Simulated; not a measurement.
# Pb on Ag(100), hollow start, 2x2 cell: work function, bands and core levels, part 2 of 5

What would XPS and UPS show for Pb on Ag(100), hollow start, 2x2 cell? Spin–orbit coupling is left out of the bands throughout.

DFT, PBE, plane-wave PAW, scalar-relativistic; PAW set soft_1.

So far, work function, upper face (eV): step 2 (the clean face) 4.20.

## 3. Relaxing the atoms

System of this step: Ag20Pb. The cell holds 21 atoms: 1 Pb and 20 Ag. Its edges and angles: a = 5.869 Å, b = 5.869 Å, c = 25.150 Å, α = 90.0°, β = 90.0°, γ = 90.0°. It derives from Ag. How the cell was made: adsorbate; added: Pb; site: hollow; coverage 0.25 monolayer; cell: 2x2; on one face. Regions: ad, 1 atom (1 Pb); L1, 4 atoms (4 Ag); L2, 4 atoms (4 Ag); L3, 4 atoms (4 Ag); rest, 8 atoms (8 Ag). Vacuum lies along c.

Levels and vacuum steps follow bond lengths, so the atoms are relaxed first. 12 atoms are held to stand for the bulk. A dipole correction cancels the field between unlike faces.

input.yaml reads:

```yaml
crystal:
  lattice:
    - [5.8689862838, 0.0, 0.0]
    - [0.0, 5.8689862838, 0.0]
    - [0.0, 0.0, 25.15]
  atoms:
    - { symbol: Pb, position: [0.252626136, 0.25, 0.701789264] }
    - { symbol: Ag, position: [0.0, 0.0, 0.628230616] }
    - { symbol: Ag, position: [0.5, 0.0, 0.628230616] }
    - { symbol: Ag, position: [0.0, 0.5, 0.628230616] }
    - { symbol: Ag, position: [0.5, 0.5, 0.628230616] }
    - { symbol: Ag, position: [0.25, 0.25, 0.545725646] }
    - { symbol: Ag, position: [0.75, 0.25, 0.545725646] }
    - { symbol: Ag, position: [0.25, 0.75, 0.545725646] }
    - { symbol: Ag, position: [0.75, 0.75, 0.545725646] }
    - { symbol: Ag, position: [0.0, 0.0, 0.463220676] }
    - { symbol: Ag, position: [0.5, 0.0, 0.463220676] }
    - { symbol: Ag, position: [0.0, 0.5, 0.463220676] }
    - { symbol: Ag, position: [0.5, 0.5, 0.463220676] }
    - { symbol: Ag, position: [0.25, 0.25, 0.380715706] }
    - { symbol: Ag, position: [0.75, 0.25, 0.380715706] }
    - { symbol: Ag, position: [0.25, 0.75, 0.380715706] }
    - { symbol: Ag, position: [0.75, 0.75, 0.380715706] }
    - { symbol: Ag, position: [0.0, 0.0, 0.298210736] }
    - { symbol: Ag, position: [0.5, 0.0, 0.298210736] }
    - { symbol: Ag, position: [0.0, 0.5, 0.298210736] }
    - { symbol: Ag, position: [0.5, 0.5, 0.298210736] }
kpoints:
  mp_grid: { grid: [6, 6, 1] }
scf:
  occupations: { method: fermi_dirac, width: 0.05 }
  n_extra_bands: 16
hamiltonian:
  xc: pbe
  pseudopotentials: { kind: paw, paw: { folder: soft_1 } }
output:
  forces: true
  write_potential: true
  volumetric_format: []
efield:
  axis: 3
  dipole_correction: true
relax:
  f_tol: 0.03
  max_steps: 45
  constraints: [{ sites: [9, 10, 11, 12, 13, 14, 15, 16, 17, 18, 19, 20] }]
```

On the command line:

```
> dft run input.yaml --threads 8 --pin off --max-ram 40960MiB --backend cuda --events-out ev --progress --plain --runs-dir out
```

Numbers of over 12 decimals in the logs are rounded to 6 here.

Output:

```text
[...]
Crystal: 21 atoms, lattice volume = 866.292 Å³
Basis set: ecut = 420 eV, 16905 PW (Γ), exchange–correlation on 80×80×360 points (8 copies of the dense FFT grid, shifted against one another)
Bands: 213, of which v1, the nominal top of the filled ones, is band 197 counted from 1 (196 counted from 0)
Symmetry: 2 space group operations
[...]
k-points: 16 of 36 (time reversal used)
[...]
SCF iter   1: F=—  HF=-163721.611999 eV  |F-HF|=—  |Δ(HF+E_count)|=         —  Δρ=4.03e-2  dr2=1.64e1  ethr=3.10e-3  p=0.000 e·Å  D=2.77e-6 V/Å  ΔV_dip=-0.00 eV  dr2_dipole=9.90e-2  V_vac-E_F(+/−)=4.64/4.64 eV  ⟨swp⟩=6.0  Hψ=13509  notcnv=0  defer=7
[...]
SCF iter   2: F=—  HF=-163724.278767 eV  |F-HF|=—  |Δ(HF+E_count)|=    2.67e0  Δρ=5.59e-2  dr2=2.30e1  ethr=3.10e-3  p=-0.001 e·Å  D=-2.33e-4 V/Å  ΔV_dip=0.01 eV  dr2_dipole=1.63e-2  V_vac-E_F(+/−)=4.17/4.16 eV  ⟨swp⟩=2.9  Hψ=8263  notcnv=0  defer=84
[...]
SCF iter   8: F=-163717.394786 eV  HF=-163717.394784 eV  |F-HF|=2.17e-6  |Δ(HF+E_count)|=   1.49e-5  Δρ=2.93e-5  dr2=8.09e-6  ethr=5.71e-9  p=0.044 e·Å  D=9.09e-3 V/Å  ΔV_dip=-0.23 eV  dr2_dipole=4.91e-7  V_vac-E_F(+/−)=4.01/4.24 eV  ⟨swp⟩=12.1  Hψ=35047  notcnv=0
SCF 1 converged in 8 iterations: F = -163717.394786 eV  dr2 = 8.09e-6
[...]
relax step   1: F+E_penalty+E_count = -163717.39478604 eV  Δ(F+E_penalty+E_count) = +0.000e0 eV  max|allowed force component| = 1.014e0 eV/Å  Δτ_max = 0.0000 Å  (8 SCF iters, dr2 threshold 2.25e-5 eV, accepted)
[...]
SCF iter   1: F=—  HF=-163717.472661 eV  |F-HF|=—  |Δ(HF+E_count)|=         —  Δρ=2.06e-3  dr2=2.28e-1  ethr=6.26e-5  p=0.044 e·Å  D=9.09e-3 V/Å  ΔV_dip=-0.23 eV  dr2_dipole=9.95e-2  V_vac-E_F(+/−)=3.99/4.22 eV  ⟨swp⟩=1.9  Hψ=12349  notcnv=0  defer=70
[...]
SCF 2 converged in 5 iterations: F = -163717.462891 eV  dr2 = 4.64e-5
[...]
relax step   2: F+E_penalty+E_count = -163717.46289102 eV  Δ(F+E_penalty+E_count) = -6.810e-2 eV  max|allowed force component| = 4.875e-1 eV/Å  Δτ_max = 0.1627 Å  (5 SCF iters, dr2 threshold 6.42e-5 eV, accepted)
[...]
SCF 3 converged in 5 iterations: F = -163717.505067 eV  dr2 = 4.80e-6
relax step   3: F+E_penalty+E_count = -163717.50506651 eV  Δ(F+E_penalty+E_count) = -4.218e-2 eV  max|allowed force component| = 1.151e-1 eV/Å  Δτ_max = 0.0482 Å  (5 SCF iters, dr2 threshold 1.49e-5 eV, accepted)
[...]
SCF 4 converged in 6 iterations: F = -163717.506579 eV  dr2 = 8.13e-8
relax step   4: F+E_penalty+E_count = -163717.50657855 eV  Δ(F+E_penalty+E_count) = -1.512e-3 eV  max|allowed force component| = 6.358e-3 eV/Å  Δτ_max = 0.0213 Å  (6 SCF iters, accepted)
[...]
SCF converged after 6 iterations
[...]
--- Relaxed structure (4 steps of the walk, 4 accepted, 0 SCFs on fresh bases) ---
  F+E_penalty+E_count = -163717.50657855 eV   max|allowed force component| = 6.358e-3 eV/Å
  atoms:
    - { symbol: Pb, position: [0.250424, 0.25, 0.705510] }
    - { symbol: Ag, position: [-0.00598405, -0.00600308, 0.627253] }
    - { symbol: Ag, position: [0.506094, -0.00607791, 0.627214] }
    - { symbol: Ag, position: [-0.00598405, 0.506003, 0.627253] }
    - { symbol: Ag, position: [0.506094, 0.506078, 0.627214] }
    - { symbol: Ag, position: [0.250004, 0.25, 0.545828] }
    - { symbol: Ag, position: [0.750041, 0.25, 0.545527] }
    - { symbol: Ag, position: [0.249987, 0.750000, 0.545526] }
    - { symbol: Ag, position: [0.750059, 0.750000, 0.544549] }
    - { symbol: Ag, position: [0.0, 0.0, 0.463221] }
    - { symbol: Ag, position: [0.5, 0.0, 0.463221] }
    - { symbol: Ag, position: [0.0, 0.5, 0.463221] }
    - { symbol: Ag, position: [0.5, 0.5, 0.463221] }
    - { symbol: Ag, position: [0.25, 0.25, 0.380716] }
    - { symbol: Ag, position: [0.750000, 0.25, 0.380716] }
    - { symbol: Ag, position: [0.25, 0.750000, 0.380716] }
    - { symbol: Ag, position: [0.750000, 0.750000, 0.380716] }
    - { symbol: Ag, position: [0.0, 0.0, 0.298211] }
    - { symbol: Ag, position: [0.5, 0.0, 0.298211] }
    - { symbol: Ag, position: [0.0, 0.5, 0.298211] }
    - { symbol: Ag, position: [0.5, 0.5, 0.298211] }
```

The job ended after 7.2 s (1 × NVIDIA GB200 with 8 threads of Arm Neoverse V2, shared host; peak memory 1.8 GiB).

Relaxation path:

```csv
step,energy less that of the first step (eV),largest force component (eV/Å)
1,0.0000,1.0136
2,-0.0681,0.4875
3,-0.1103,0.1151
4,-0.1118,0.0064
```

Forces are held to the 2 operations that the run works with; a distortion that breaks them can't arise in this run.

The atoms that moved most (Å):

| atom | dx | dy | dz | length |
| --- | --- | --- | --- | --- |
| Pb1 | -0.013 | 0.000 | 0.094 | 0.094 |
| Ag3 | 0.036 | -0.036 | -0.026 | 0.057 |
| Ag5 | 0.036 | 0.036 | -0.026 | 0.057 |
| Ag2 | -0.035 | -0.035 | -0.025 | 0.055 |
| Ag4 | -0.035 | 0.035 | -0.025 | 0.055 |
| Ag9 | 0.000 | 0.000 | -0.030 | 0.030 |
| Ag8 | 0.000 | 0.000 | -0.005 | 0.005 |

This step gave:

```yaml
free_energy: -163717.5066 eV
energy_at_zero_smearing: -163717.4752 eV
smearing_term_ts: 0.06281 eV
fermi_energy: 4.834 eV
symmetry_operations: 2
work_function_upper_face: 3.913 eV
work_function_lower_face: 4.236 eV
```

The relaxation ends 5.3 meV an atom lower, with a largest force component of 0.0064 eV/Å on the free atoms. For the work function, upper face, step 2 gave 4.20 eV; this run, with 21 atoms, gives 3.91 eV (-7 %).

## 4. Layer-resolved bands, DOS and potential

This is the main run. States are solved along the surface zone's path and weighed by where they lie along the normal, since photoemission sees the top layers. The cell holds 4 small cells, so the bands are unfolded.

input.yaml reads:

```yaml
crystal:
  lattice:
    - [5.8689862838, 0.0, 0.0]
    - [0.0, 5.8689862838, 0.0]
    - [0.0, 0.0, 25.15]
  atoms:
    - { symbol: Pb, position: [0.2504243966, 0.25, 0.7055102326] }
    - { symbol: Ag, position: [-0.0059840518, -0.0060030792, 0.6272532136] }
    - { symbol: Ag, position: [0.5060938609, -0.00607791, 0.6272140563] }
    - { symbol: Ag, position: [-0.0059840518, 0.5060030792, 0.6272532136] }
    - { symbol: Ag, position: [0.5060938609, 0.50607791, 0.6272140563] }
    - { symbol: Ag, position: [0.2500040608, 0.25, 0.5458283641] }
    - { symbol: Ag, position: [0.7500411306, 0.25, 0.5455271472] }
    - { symbol: Ag, position: [0.2499869572, 0.75, 0.5455263548] }
    - { symbol: Ag, position: [0.7500591014, 0.75, 0.5445492832] }
    - { symbol: Ag, position: [0.0, 0.0, 0.463220676] }
    - { symbol: Ag, position: [0.5, 0.0, 0.463220676] }
    - { symbol: Ag, position: [0.0, 0.5, 0.463220676] }
    - { symbol: Ag, position: [0.5, 0.5, 0.463220676] }
    - { symbol: Ag, position: [0.25, 0.25, 0.380715706] }
    - { symbol: Ag, position: [0.75, 0.25, 0.380715706] }
    - { symbol: Ag, position: [0.25, 0.75, 0.380715706] }
    - { symbol: Ag, position: [0.75, 0.75, 0.380715706] }
    - { symbol: Ag, position: [0.0, 0.0, 0.298210736] }
    - { symbol: Ag, position: [0.5, 0.0, 0.298210736] }
    - { symbol: Ag, position: [0.0, 0.5, 0.298210736] }
    - { symbol: Ag, position: [0.5, 0.5, 0.298210736] }
kpoints:
  mp_grid: { grid: [6, 6, 1] }
scf:
  occupations: { method: fermi_dirac, width: 0.05 }
  n_extra_bands: 25
hamiltonian:
  xc: pbe
  pseudopotentials: { kind: paw, paw: { folder: soft_1 } }
output:
  forces: true
  write_potential: true
  volumetric_format: []
  dos:
    projected:
      site_lists:
        adsorbate: [0]
        layer_1: [1, 2, 3, 4]
        layer_2: [5, 6, 7, 8]
        layer_3: [9, 10, 11, 12]
        other_layers: [13, 14, 15, 16, 17, 18, 19, 20]
    de: 0.05
    e_range: [-30, 12]
    method: { smearing: { sigma: 0.15, scheme: gaussian } }
  eigenstates:
    kpoints:
      - [0.0, 0.0, 0.0]
      - [-0.07142857, -0.07142857, 0.0]
      - [-0.14285714, -0.14285714, 0.0]
      - [-0.21428571, -0.21428571, 0.0]
      - [-0.28571429, -0.28571429, 0.0]
      - [-0.35714286, -0.35714286, 0.0]
      # [... 24 more points ...]
      - [0.0, -0.2, 0.0]
      - [0.0, -0.1, 0.0]
    e_range: [-8.0, 4.0]
    unfold:
      supercell_matrix: [[2, 0, 0], [0, 2, 0], [0, 0, 1]]
      layers:
        axis: 3
        edges: [0.139165, 0.413021, 0.413121, 0.58642, 0.58652, 0.864554]
efield:
  axis: 3
  dipole_correction: true
```

Output:

```text
[...]
Crystal: 21 atoms, lattice volume = 866.292 Å³
Basis set: ecut = 420 eV, 16905 PW (Γ), exchange–correlation on 80×80×360 points (8 copies of the dense FFT grid, shifted against one another)
Bands: 222, of which v1, the nominal top of the filled ones, is band 197 counted from 1 (196 counted from 0)
Symmetry: 2 space group operations
[...]
k-points: 16 of 36 (time reversal used)
[...]
SCF iter   1: F=—  HF=-163721.699446 eV  |F-HF|=—  |Δ(HF+E_count)|=         —  Δρ=4.00e-2  dr2=1.62e1  ethr=3.10e-3  p=0.000 e·Å  D=1.18e-6 V/Å  ΔV_dip=-0.00 eV  dr2_dipole=2.13e-2  V_vac-E_F(+/−)=4.62/4.62 eV  ⟨swp⟩=6.0  Hψ=13652  notcnv=0  defer=66
[...]
SCF iter   6: F=—  HF=-163717.511456 eV  |F-HF|=—  |Δ(HF+E_count)|=   5.42e-3  Δρ=1.76e-4  dr2=5.55e-4  ethr=1.76e-6  p=0.055 e·Å  D=1.16e-2 V/Å  ΔV_dip=-0.29 eV  dr2_dipole=2.63e-5  V_vac-E_F(+/−)=3.95/4.24 eV  ⟨swp⟩=2.0  Hψ=5179  notcnv=0  defer=223
[...]
SCF iter   9: F=—  HF=-163717.506579 eV  |F-HF|=—  |Δ(HF+E_count)|=   8.01e-3  Δρ=1.51e-5  dr2=1.97e-6  ethr=1.99e-9  p=0.061 e·Å  D=1.28e-2 V/Å  ΔV_dip=-0.32 eV  dr2_dipole=3.77e-8  V_vac-E_F(+/−)=3.91/4.24 eV  ⟨swp⟩=2.7  Hψ=6773  notcnv=0  defer=223
[...]
SCF 1 converged in 11 iterations: F = -163717.506579 eV  dr2 = 4.37e-8
[...]
SCF converged after 11 iterations
[...]
```

The job ended after 7.6 s (1 × NVIDIA GB200 with 8 threads; peak memory 4.3 GiB; 35 s of CPU time).

Reading the cycles: dr2 is the Hartree energy of the density residual (eV), the measure of convergence; HF is the Harris–Foulkes estimate of the energy, which meets the free energy F at convergence.

Numbers from this step:

* Fermi energy: 4.835 eV
* share of occupied states in no projected shell: 0.0095 of the occupied states in the window
* DOS at the Fermi level: 7.692 states/eV/cell
* work function, upper face: 3.912 eV

A(k,E), total over k along the path and E. Zero: Fermi level.

Ten even steps from '0' (0.1 eV⁻¹) to '9' (11.2 eV⁻¹), each cell a mean:
```
01010000000000000000001100110010100
11100000000000000000000000000001001
11000000000000000000000000000110121
00000000000000100000001000001111100
00100000000000000000000100012121000
00000000000000000000000211222200000
00000000000000000000000122332000000
00000000000000000000000143200000000
00001101000000000000001100000000000
00000010100011111000010100000000000
00000101010000000000102000000000000
54311111111211111221121111111112345
89997433345678887655666666555668998
55679998777888988887766666665688655
33334578998766666789877666668854333
22233567787665556788899999986432222
33345689976543334444444555666654333
66677654455555555554443333345777666
55432100111344444323322222211123455
00000000001101111110000000000000000
00000000000011111000000000000000000
00000000000000000000000000000000000
```
Columns: k along the path (Å⁻¹) from 0 to 3.66; rows upwards: E (eV) from -7.7 to 3.18.

A(k,E), top over k along the path and E. Zero: Fermi level.

Ten even steps from '0' (0.03 eV⁻¹) to '9' (2.60 eV⁻¹), each cell a mean:
```
01010000000122222000010000000110210
00100000000000000000000000000002000
00000000000010001000001000000110010
00001000000001110000001000001211100
00010000000000000000000100012111000
01100101000011111000000322332211100
11011000000001000000011144443211111
00000010010000000000000233210000000
00001101001100000110001100000000000
00000010100011111000010100000000000
00000101010000000001102000000000000
43210011111111111111111000000011234
55654322233456665443444443333345655
56678766677888888887876666665577665
33445899988766666789877666668964433
33334579986543334577777777787443333
33456666666543334433344555555665433
66654332234556665544443333333445666
22211000001122222111111111110011222
00000000000000000000000000000000000
00000000000000000000000000000000000
00000000000000000000000000000000000
```
Columns: k along the path (Å⁻¹) from 0 to 3.66; rows upwards: E (eV) from -7.7 to 3.18.

A(k,E), middle over k along the path and E. Zero: Fermi level.

Ten even steps from '_' (0.03 eV⁻¹) to '@' (5.12 eV⁻¹), each cell a mean:
```
______..________________________________________________________..____
......________________________________________________________..____..
....________________________________________________________..__..::..
____________________________________________..__________....__::..____
____..________________________________________________......::..______
______________________________________________::____......::__________
________________________________________________....::--::____________
________________________________________________====::..______________
________..____________________________________..______________________
__________________________..__..______________..______________________
__________..______..________________________::________________________
==--::....................................::..________..........::--==
%%@@@@%%**==--------====**********++====++++++++++++++++++++**##@@@@%%
====++**##%%%%********##############**++++++================****++====
::::::::--====**######**++++++++++****####**++========++**##==--::::::
::::::::::==++++++********++++++**##%%%%%%@@@@@@@@%%##**++--::::::::::
::::::--==++##@@@@**++==----------------==========++****++==----::::::
====++**%%##**++++++++==----------======------::::----++##%%%%**++====
##****==::..____..::::--==========--------------------::....::==****##
____________________................::..______________________________
________________________..........____________________________________
______________________________________________________________________
```
Columns: k along the path (Å⁻¹) from 0 to 3.66; rows upwards: E (eV) from -7.7 to 3.18.

A(k,E), bottom over k along the path and E. Zero: Fermi level.

Ten even steps from '0' (0.03 eV⁻¹) to '9' (4.95 eV⁻¹), each cell a mean:
```
01010000000000000000002111221010200
00100000000000000000000011000002000
11000000000000000000000000000120111
00000000000000000000001000001111000
00000000000000000000000100021110000
00000000000001110000000112221100000
00000000000000000000000022221000000
00000000000000000000000122100000000
00000100000000000000000100000000000
00000010100011111000000100000000000
00000101010000000000102000000000000
54321111111211211221121111111112345
77886433345678887655665666555667877
45568987776777777777765555665687554
22333468887655555679876665557743322
22223456676554445676677888875322222
33345678865433333333344444456654433
66655432234444444444433333334555666
33221000011233333222211111110112233
00000000000101110110000000000000000
00000000000001010000000000000000000
00000000000000000000000000000000000
```
Columns: k along the path (Å⁻¹) from 0 to 3.66; rows upwards: E (eV) from -7.7 to 3.18.

Peaks of A(k,E) at the labelled points: for each region the eleven nearest the zero at most, each over 6 % of that point's highest, less those above the energy where the solved bands run out; weight and spread sum the levels within three half widths or 0.3 eV, so near peaks share levels. Peaks of the spectral function, the first 40 of 115 rows:

| point | weight on | E (eV) | A (1/eV) | weight near the peak | rms spread of levels (eV) |
| --- | --- | --- | --- | --- | --- |
| M | total | -5.9 | 8.677 | 6.198 | 0.191 |
| M | total | -5.42 | 8.315 | 6.811 | 0.227 |
| M | total | -4.7 | 5.083 | 2.07 | 0.085 |
| M | total | -3.8 | 5.75 | 4.039 | 0.189 |
| M | total | -3.06 | 11.19 | 9.957 | 0.241 |
| M | total | -2.74 | 10.87 | 8.892 | 0.194 |
| M | total | 0.16 | 0.948 | 0.4 | 0.032 |
| M | total | 2.2 | 4.143 | 1.907 | 0 |
| M | top | -5.86 | 0.962 | 1.049 | 0.216 |
| M | top | -5.44 | 2.428 | 1.436 | 0.17 |
| M | top | -4.7 | 1.533 | 0.673 | 0.092 |
| M | top | -3.64 | 1.829 | 1.419 | 0.199 |
| M | top | -3.36 | 1.424 | 1.315 | 0.235 |
| M | top | -3.06 | 1.336 | 1.668 | 0.269 |
| M | top | -2.7 | 2.22 | 1.276 | 0.157 |
| M | top | 0.16 | 0.763 | 0.355 | 0.033 |
| M | top | 2.2 | 0.554 | 0.245 | 0 |
| M | top | 2.88 | 0.235 | 0.068 | 0.042 |
| M | middle | -5.9 | 5.33 | 3.23 | 0.136 |
| M | middle | -5.44 | 2.333 | 2.477 | 0.227 |
| M | middle | -4.7 | 1.736 | 0.704 | 0.084 |
| M | middle | -3.04 | 5.239 | 4.643 | 0.229 |
| M | middle | -2.76 | 5.126 | 3.958 | 0.161 |
| M | middle | 2.2 | 2.265 | 1.056 | 0 |
| M | bottom | -5.86 | 2.45 | 1.917 | 0.19 |
| M | bottom | -5.4 | 3.586 | 2.433 | 0.157 |
| M | bottom | -4.7 | 1.813 | 0.693 | 0.078 |
| M | bottom | -3.82 | 2.355 | 1.494 | 0.2 |
| M | bottom | -3.06 | 4.617 | 3.646 | 0.227 |
| M | bottom | -2.74 | 3.652 | 3.664 | 0.226 |
| M | bottom | 2.2 | 1.322 | 0.605 | 0 |
| Γ | total | -7.08 | 2.386 | 0.982 | 0 |
| Γ | total | -5.96 | 5.674 | 4.894 | 0.221 |
| Γ | total | -5.62 | 6.394 | 5.983 | 0.262 |
| Γ | total | -4.52 | 7 | 6.054 | 0.264 |
| Γ | total | -4.16 | 6.891 | 6.112 | 0.288 |
| Γ | total | -3.68 | 11.2 | 7.34 | 0.173 |
| Γ | total | -3.22 | 10.82 | 10.09 | 0.253 |
| Γ | total | -1.7 | 2.35 | 0.938 | 0 |
| Γ | total | 0.34 | 2.063 | 0.964 | 0.052 |

[end of part 2 of 5]

[Logs are printed without paths, hosts, clocks, repeated set-up lines and the standing remarks that a program may print on its own settings, such as how far it seeks lower states.]

[Hosts, paths, dates, database ids (printed as entryN), source tags and the programs' standing remarks are cut or masked in the printed files.]

[Maps of the electrostatic potential energy from the program leave out the sawtooth potential of an applied field or a dipole correction, so their vacuum need not be flat; work functions include it.]
